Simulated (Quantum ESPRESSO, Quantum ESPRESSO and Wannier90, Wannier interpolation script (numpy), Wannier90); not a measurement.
## honeycomb sheet of Sn: spin Hall conductivity from Wannier functions

Aim: the intrinsic spin Hall conductivity of honeycomb sheet of Sn and its change with filling.

Main program and level: Quantum ESPRESSO and Wannier90; PBE, plane waves, spinors with spin–orbit coupling; Wannier interpolation.

Report form: the programs' logs are mostly left out.

## 1. Starting point

The cell holds 2 atoms: 2 Sn. Cell: a = 4.660 Å, b = 4.660 Å, c = 13.700 Å, α = 90.0°, β = 90.0°, γ = 120.0°. own sheet built from covalent radii, 13 A of vacuum; start for a relaxation. Vacuum lies along c.

As a file:

```cif
data_structure
_symmetry_space_group_name_H-M 'P 1'
_symmetry_Int_Tables_number 1
_cell_length_a 4.6600
_cell_length_b 4.6600
_cell_length_c 13.7000
_cell_angle_alpha 90.000
_cell_angle_beta 90.000
_cell_angle_gamma 120.000
_cell_volume 257.64
loop_
_atom_site_label
_atom_site_type_symbol
_atom_site_fract_x
_atom_site_fract_y
_atom_site_fract_z
_atom_site_occupancy
Sn1 Sn 0.33333 0.66667 0.52555 1
Sn2 Sn 0.66667 0.33333 0.47445 1
```

 

## 2. Coarse relaxation

The built sheet is only a guess, so atoms and in-plane cell are relaxed first, cheaply: no spin–orbit coupling and a coarse mesh. The height of the cell is held.

Input file relax.in:

```
&control
  calculation = 'vc-relax', prefix = 'w', outdir = './tmp', pseudo_dir = './pseudo', forc_conv_thr = 2e-03, etot_conv_thr = 1e-5, nstep = 45
/
&system
  ibrav = 0, nat = 2, ntyp = 1
  ecutwfc = 65
  occupations = 'smearing', smearing = 'fd', degauss = 0.003675
/
&electrons
  conv_thr = 1e-09, mixing_beta = 0.4, electron_maxstep = 100
/
&ions
/
&cell
  cell_dofree = '2Dxy', press_conv_thr = 2.0
/
CELL_PARAMETERS angstrom
 4.6599570000 0.0000000000 0.0000000000
 -2.3299790000 4.0356410000 0.0000000000
 0.0000000000 0.0000000000 13.7000000000
ATOMIC_SPECIES
 Sn 1.0 Sn.upf
ATOMIC_POSITIONS crystal
 Sn 0.3333333300 0.6666666700 0.5255474500
 Sn 0.6666666700 0.3333333300 0.4744525500
K_POINTS automatic
 4 4 1 0 0 0
```

Launch:

```console
$ OMP_NUM_THREADS=1 mpirun -n 4 pw.x -nk 4 -in relax.in > relax.out
```

Run time: 41 s. Hardware: 4 MPI ranks of Arm Neoverse V1, shared host; 2.8 min of CPU time.

Over 7 geometries the lattice constant goes from 4.660 to 4.674 Å and the thickness between the outer atoms from 0.70 to 0.86 Å; the total force ends at 0.0077 eV/Å.

## 3. Relaxation

A finer mesh and a tighter force limit finish the relaxation; a new start also renews the basis for the changed cell.

Input file relax.in:

```
&control
  calculation = 'vc-relax', prefix = 'w', outdir = './tmp', pseudo_dir = './pseudo', forc_conv_thr = 4e-04, etot_conv_thr = 1e-5, nstep = 45
/
&system
  ibrav = 0, nat = 2, ntyp = 1
  ecutwfc = 65
  occupations = 'smearing', smearing = 'fd', degauss = 0.003675
/
&electrons
  conv_thr = 1e-09, mixing_beta = 0.4, electron_maxstep = 100
/
&ions
/
&cell
  cell_dofree = '2Dxy', press_conv_thr = 0.5
/
CELL_PARAMETERS angstrom
 4.6740963869 0.0000000000 0.0000000000
 -2.3370481935 4.0478862108 0.0000000000
 0.0000000000 0.0000000000 13.7000000000
ATOMIC_SPECIES
 Sn 1.0 Sn.upf
ATOMIC_POSITIONS crystal
 Sn 0.3333333333 0.6666666667 0.5313263985
 Sn 0.6666666667 0.3333333333 0.4686736015
K_POINTS automatic
 6 6 1 0 0 0
```

Wall time 86 s (4 MPI ranks).

Over 10 geometries the lattice constant goes from 4.674 to 4.652 Å and the thickness between the outer atoms from 0.86 to 0.87 Å; the total force ends at 0.0063 eV/Å.

## 4. Self-consistent run

A spin Hall current needs spin–orbit coupling here, so the states are spinors from the start. The run fixes the density and the energy scale for the windows of the Wannier step.

Input file scf.in:

```
&control
  calculation = 'scf', prefix = 'w', outdir = './tmp', pseudo_dir = './pseudo'
/
&system
  ibrav = 0, nat = 2, ntyp = 1
  ecutwfc = 61
  occupations = 'smearing', smearing = 'fd', degauss = 0.003675
  nbnd = 39
  noncolin = .true., lspinorb = .true.
/
&electrons
  conv_thr = 1e-09, mixing_beta = 0.4, mixing_mode = 'plain', electron_maxstep = 100
/
CELL_PARAMETERS angstrom
 4.65212542 0.00000000 0.00000000
 -2.32606271 4.02885880 0.00000000
 0.00000000 0.00000000 13.70000000
ATOMIC_SPECIES
 Sn 1.0 Sn.upf
ATOMIC_POSITIONS crystal
 Sn 0.33333333 0.66666667 0.53166165
 Sn 0.66666667 0.33333333 0.46833835
K_POINTS automatic
 5 5 1 0 0 0
```

Launch:

```console
$ OMP_NUM_THREADS=1 mpirun -n 4 pw.x -nk 4 -in scf.in > scf.out
```

It took 40 s on 4 MPI ranks; 2.7 min of CPU time.

Numbers from this step:

```yaml
fermi_energy: -0.8819 eV
```

The run, held to time reversal, converged; its Fermi energy lies at -0.88 eV on this program's zero.

## 5. Reference path

A path that lies mostly off the mesh serves as the test of the interpolation.

Input file bands.in:

```
&control
  calculation = 'bands', prefix = 'w', outdir = './tmp', pseudo_dir = './pseudo', verbosity = 'low'
/
&system
  ibrav = 0, nat = 2, ntyp = 1
  ecutwfc = 61
  occupations = 'smearing', smearing = 'fd', degauss = 0.003675
  nbnd = 39
  noncolin = .true., lspinorb = .true.
/
&electrons
  conv_thr = 1e-09, mixing_beta = 0.4, mixing_mode = 'plain', electron_maxstep = 100, diago_full_acc = .true.
/
CELL_PARAMETERS angstrom
 4.65212542 0.00000000 0.00000000
 -2.32606271 4.02885880 0.00000000
 0.00000000 0.00000000 13.70000000
ATOMIC_SPECIES
 Sn 1.0 Sn.upf
ATOMIC_POSITIONS crystal
 Sn 0.33333333 0.66666667 0.53166165
 Sn 0.66666667 0.33333333 0.46833835
K_POINTS crystal_b
4
 0.00000000 0.00000000 0.00000000 10
 0.50000000 0.00000000 0.00000000 10
 0.33333333 0.33333333 0.00000000 10
 0.00000000 0.00000000 0.00000000 10
```

Launch:

```console
$ OMP_NUM_THREADS=1 mpirun -n 4 pw.x -nk 4 -in bands.in > bands.out
```

Run time: 2.3 min. Hardware: 4 MPI ranks.

## 6. Non-self-consistent run

This interface needs every point of a uniform mesh, without symmetry, and many empty states for the outer window.

Input file nscf.in:

```
&control
  calculation = 'nscf', prefix = 'w', outdir = './tmp', pseudo_dir = './pseudo', verbosity = 'low'
/
&system
  ibrav = 0, nat = 2, ntyp = 1
  ecutwfc = 61
  occupations = 'smearing', smearing = 'fd', degauss = 0.003675
  nbnd = 74
  noncolin = .true., lspinorb = .true.
  nosym = .true., noinv = .true.
/
&electrons
  conv_thr = 1e-09, mixing_beta = 0.4, mixing_mode = 'plain', electron_maxstep = 100, diago_full_acc = .true.
/
CELL_PARAMETERS angstrom
 4.65212542 0.00000000 0.00000000
 -2.32606271 4.02885880 0.00000000
 0.00000000 0.00000000 13.70000000
ATOMIC_SPECIES
 Sn 1.0 Sn.upf
ATOMIC_POSITIONS crystal
 Sn 0.33333333 0.66666667 0.53166165
 Sn 0.66666667 0.33333333 0.46833835
K_POINTS crystal
16
 0.0000000000 0.0000000000 0.0000000000 0.06250000
 0.0000000000 0.2500000000 0.0000000000 0.06250000
 0.0000000000 0.5000000000 0.0000000000 0.06250000
 ... (the rest of the uniform mesh)
```

Launch:

```console
$ OMP_NUM_THREADS=1 mpirun -n 4 pw.x -nk 4 -in nscf.in > nscf.out
```

It took 3.1 min on 4 MPI ranks; 12 min of CPU time.

## 7. Overlaps, projections and spin matrices

Overlaps between neighbouring points give spreads and the position operator; the spin matrices serve the spin current.

Input file pw2wan.in:

```
&inputpp
  outdir = './tmp', prefix = 'w', seedname = 'w'
  write_mmn = .true., write_amn = .true., write_spn = .true., spn_formatted = .true.
/
```

Launch:

```console
$ OMP_NUM_THREADS=1 mpirun -n 4 pw2wannier90.x -in pw2wan.in > pw2wannier90.out
```

Wall time 24 s (4 MPI ranks); 94 s of CPU time.

## 8. Wannier90

The subspace is chosen for smoothness across the zone with the frozen states kept; with no localisation steps the functions are the projections of the trial orbitals on that subspace.

Input file w.win:

```
num_wann = 16
num_bands = 54
exclude_bands = 1-20
dis_win_max = 10.6
dis_froz_max = 2.29
dis_num_iter = 40
dis_conv_tol = 1e-7
dis_mix_ratio = 0.8
num_iter = 0
conv_tol = 1e-6
conv_window = 4
num_print_cycles = 50
guiding_centres = true
spinors = true
spn_formatted = true
write_u_matrices = true
begin projections
f=0.333333,0.666667,0.531662:s;p
f=0.666667,0.333333,0.468338:s;p
end projections
begin unit_cell_cart
ang
 4.65212542 0.00000000 0.00000000
 -2.32606271 4.02885880 0.00000000
 0.00000000 0.00000000 13.70000000
end unit_cell_cart
begin atoms_frac
Sn 0.33333333 0.66666667 0.53166165
Sn 0.66666667 0.33333333 0.46833835
end atoms_frac
mp_grid = 4 4 1
begin kpoints
 0.0000000000 0.0000000000 0.0000000000
 0.0000000000 0.2500000000 0.0000000000
 0.0000000000 0.5000000000 0.0000000000
 ... (the rest of the uniform mesh)
end kpoints
```

Launch:

```console
$ OMP_NUM_THREADS=1 mpirun -n 4 wannier90.x w > wannier90.out
```

Wannier90's subspace iteration was stopped at its cap, which is common practice; the check of the interpolation is the first test of the model.

This step gave:

| Quantity | Value |
| --- | --- |
| gauge-invariant spread | 29.27 Å² |
| diagonal spread | 0.2396 Å² |
| off-diagonal spread | 13.38 Å² |
| total spread | 42.89 Å² |

## 9. Check of the interpolation

Before any sum the model is held against the path.

Input file w.win:

```
(the same file with)
geninterp = true
```

Launch:

```console
$ OMP_NUM_THREADS=1 postw90.x w > geninterp.out
```

Wannier model against the run's bands. Electronic bands along the path, in eV, zero at the Fermi level; # counts the bands kept:

| point | #3 | #4 | #5 | #6 | #7 | #8 | #9 | #10 |
| --- | --- | --- | --- | --- | --- | --- | --- | --- |
| Γ | -0.62 | -0.62 | -0.15 | -0.15 | 0.15 | 0.15 | 1.85 | 1.85 |
| halfway | -1.73 | -1.73 | -1.12 | -1.12 | 1.28 | 1.28 | 1.81 | 1.81 |
| M | -1.63 | -1.63 | -1.15 | -1.15 | 0.42 | 0.42 | 1.40 | 1.40 |
| halfway | -2.45 | -2.45 | -0.74 | -0.74 | 0.29 | 0.29 | 2.98 | 2.98 |
| K | -2.70 | -2.70 | -0.24 | -0.24 | -0.16 | -0.16 | 4.76 | 4.76 |
| halfway | -1.85 | -1.85 | -1.53 | -1.53 | 1.42 | 1.42 | 2.65 | 2.65 |
| Γ | -0.62 | -0.62 | -0.15 | -0.15 | 0.15 | 0.15 | 1.85 | 1.85 |

The same for DFT:

| point | #3 | #4 | #5 | #6 | #7 | #8 | #9 | #10 |
| --- | --- | --- | --- | --- | --- | --- | --- | --- |
| Γ | -0.62 | -0.62 | -0.15 | -0.15 | 0.15 | 0.15 | 1.85 | 1.85 |
| M | -1.63 | -1.63 | -1.15 | -1.15 | 0.42 | 0.42 | 1.40 | 1.40 |
| K | -2.91 | -2.91 | -0.22 | -0.22 | -0.14 | -0.14 | 3.58 | 3.58 |
| Γ | -0.62 | -0.62 | -0.15 | -0.15 | 0.15 | 0.15 | 1.85 | 1.85 |

This step gave:

```yaml
miss_along_the_path_near_the_fermi_energy_r_m_s: 0.0294 eV
miss_along_the_path_near_the_fermi_energy_largest: 0.1094 eV
```

## 10. Sums over the zone

Now the model is summed over the zone. Several meshes show the convergence; the finer ones use the symmetry of the state to skip equivalent points.

A script takes Wannier90's subspace and gauge as they are, with no iterations of its own, and reads the exact spin matrices. Pairs of states closer than 0.02 eV are damped in the spin and orbital sums (the key broadening serves the optics alone). Meshes are rounded to multiples of the Wannier mesh, and the results are averaged over the point group, which imposes its zeros and equalities. The cell holds 13.7 Å along the normal, vacuum included. Logs give S/cm of that cell; tables and results give the sheet's conductance, and components with a current or field along the normal have no meaning.

Input file berry.in:

```
seed = w
model = wannier90
reduce_mesh = true
fermi_energy = -0.86277
temperature = 300
threads = 4
meshes = 40 40 1  88 88 1  128 128 1
outer_window = -10.49 10.6
frozen_window = -10.49 2.29
broadening = 0.05
filled_bands = 8
```

Launch:

```console
$ python berry.py berry.in
```

The coarse mesh showed a gap, so the Fermi energy was left as typed; on the dense mesh the bands cross it and the electron count is off, so these sums are not taken as properties.

Read from the output:

| Property | Result |
| --- | --- |
| least singular value of the projections | 0.5170 |
| miss along the path near the Fermi energy, r.m.s. | 0.0294 eV |
| miss along the path near the Fermi energy, largest | 0.1094 eV |

## 11. Spin Hall conductivity by postw90

postw90 gives one component by its own formula, as a check of size and sign.

Input file w.win:

```
(the same file with)
berry = true
berry_task = shc
shc_method = qiao
berry_kmesh = 40 40 1
shc_alpha = 1
shc_beta = 2
shc_gamma = 3
kubo_adpt_smr = false
kubo_smr_fixed_en_width = 0.1
fermi_energy_min = -1.8628
fermi_energy_max = 0.1372
fermi_energy_step = 0.1
```

Launch:

```console
$ OMP_NUM_THREADS=1 mpirun -n 4 postw90.x w > shc.out
```

T = 0 K, mesh [40, 40, 1]. Spin Hall conductivity, z:xy against shift of the Fermi energy, zero at the Fermi energy typed for the model:

| shift of the Fermi energy (eV) | spin Hall conductivity, z:xy ((hbar/e) e²/h) |
| --- | --- |
| -1.000 | 0.445 |
| -0.900 | 0.462 |
| -0.800 | 0.722 |
| -0.700 | 0.736 |
| -0.600 | 0.951 |
| -0.500 | 0.932 |
| -0.400 | 0.805 |
| -0.300 | 0.725 |
| -0.200 | 0.826 |
| -0.100 | 0.349 |
| 0.000 | 0.198 |
| 0.100 | 0.147 |
| 0.200 | 0.234 |
| 0.300 | 0.21 |
| 0.400 | 0.247 |
| 0.500 | 0.253 |
| 0.600 | 0.258 |
| 0.700 | 0.259 |
| 0.800 | 0.263 |
| 0.900 | 0.261 |
| 1.000 | 0.267 |

The scan is centred on the Fermi energy typed for the model. At zero temperature and on this coarse mesh it is a rough check.

## 12. What came out

| Quantity | Value |
| --- | --- |
| Hall conductivities | none obtained |

**Reading.** No Hall value is taken from this chain: the electron count at the typed Fermi energy is off, as told above.

[Logs and program files are shortened in this print: banners, set-up blocks, solver, clock and traceback lines can be left out without a mark of their own.]

[Logs are printed without paths, hosts, clocks, repeated set-up lines and the standing remarks that a program may print on its own settings, such as how far it seeks lower states.]

[Hosts, paths, dates, database ids (printed as entryN), source tags and the programs' standing remarks are cut or masked in the printed files.]

[Where a cell is said to come from a database of computed structures, the database is the Materials Project.]

[Lattice constants of own cells that a recipe calls measured were typed without a cited source.]

[This study's Quantum ESPRESSO runs used version 7.5.]
